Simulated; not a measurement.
**What do other settings change for generalised stacking fault on (111) (shuffle set) of a GaAs-GaSb solid solution (48 atoms)?**

The cell holds 48 atoms: 24 Ga, 10 Sb and 14 As. Its edges and angles: a = 8.267 Å, b = 7.159 Å, c = 20.354 Å, α = 90.0°, β = 84.2°, γ = 90.0°. It derives from GaAs and GaSb. Zinc-blende GaAs lattice (a = 5.8453 Å, the value set for the mixture), cell with z along [111], 2 x 1 x 2 periods; the third cell vector is tilted by 0.500 of 1/2[1-10] and lengthened by 0 Å, so the cell holds one fault (shuffle set); displaced by a Gaussian of 0.01 Å; 10 of 24 As sites given to Sb at random (lattice constant by Vegard's rule between GaAs and GaSb).

Geometry: as in the input.

Reference run: Kohn-Sham DFT, PBE, PAW (set soft_2), plane waves, cutoff 420 eV, k-mesh 2×2×1, fermi-dirac smearing of 0.05 eV.

* r.m.s. force component: 0.5407 eV/Å
* pressure: 3.489 GPa
* spacing of highest filled and lowest empty level: 0.0452 eV
* SCF cycles: 9
* time: 95 s on 4 threads of Arm Neoverse V1, shared host

Q: Estimate how much each variant changes the results, and its time and memory.
- cutoff 350 eV
- cutoff 600 eV
- k-mesh 3×3×2
- support functions low
- Γ point alone
- accuracy high
- functional r2SCAN (500 eV)
- support functions medium

Each row is set against the plane-wave reference (Kohn-Sham DFT, PBE, PAW (set soft_2), plane waves; r.m.s. force component 0.541 eV/Å). Energies are set beside the reference only for runs with its functional, potentials and electron count. The program adds a Pulay correction for the finite basis to its stress, so pressure follows the cutoff otherwise than in a code without one. Times are for 4 threads of Arm Neoverse V1, shared host. The reference's time includes the DOS and grids, which some other runs skip.

```csv
run,"Δ force, r.m.s. (meV/Å)",share of r.m.s. force (%),Δ energy (meV/atom),Δ pressure (GPa),cycles,time,host memory (GiB)
reference,-,-,-,-,9,95 s,5.2
cutoff 350 eV,1.04,0.192,5.52,0.0596,9,71 s,6.1
cutoff 600 eV,0.069,0.0128,-1.34,-9.0e-4,9,2.6 min,6.2
k-mesh 3×3×2,21.2,3.92,-18.7,-0.114,9,7.1 min,4.8
support functions low,0.457,0.0846,-1.5,0.0047,16,3.5 min,2.6
Γ point alone,146,26.9,244,1.79,13,22 s,1.7
accuracy high,0.006,0.001,0,0,12,1.7 min,5.4
functional r2SCAN (500 eV),45.6,8.43,-,-2.50,9,2.8 min,5.9
support functions medium,0.435,0.0805,-1.50,0.004,19,4 min,2.6
```

The change to functional r2SCAN (500 eV) moves the forces by 46 meV/Å r.m.s. (8.4 %). Among numerical settings the force difference runs from 0.006 meV/Å (accuracy high) to 146 meV/Å (Γ point alone). The tighter setting k-mesh 3×3×2 moves forces by 3.9 %, so the reference isn't converged in that respect. At 48 atoms the fastest of the runs at a preset level, support functions low, takes roughly 2.2 times the time of plane waves (whose run also made extra analyses, so the like-for-like ratio is larger), in 16 SCF cycles against 9. Differences between support functions and plane waves include what basis error the plane-wave run still has. 

[Logs are printed without paths, hosts, clocks, repeated set-up lines and the standing remarks that a program may print on its own settings, such as how far it seeks lower states.]

[Hosts, paths, dates, database ids (printed as entryN), source tags and the programs' standing remarks are cut or masked in the printed files.]
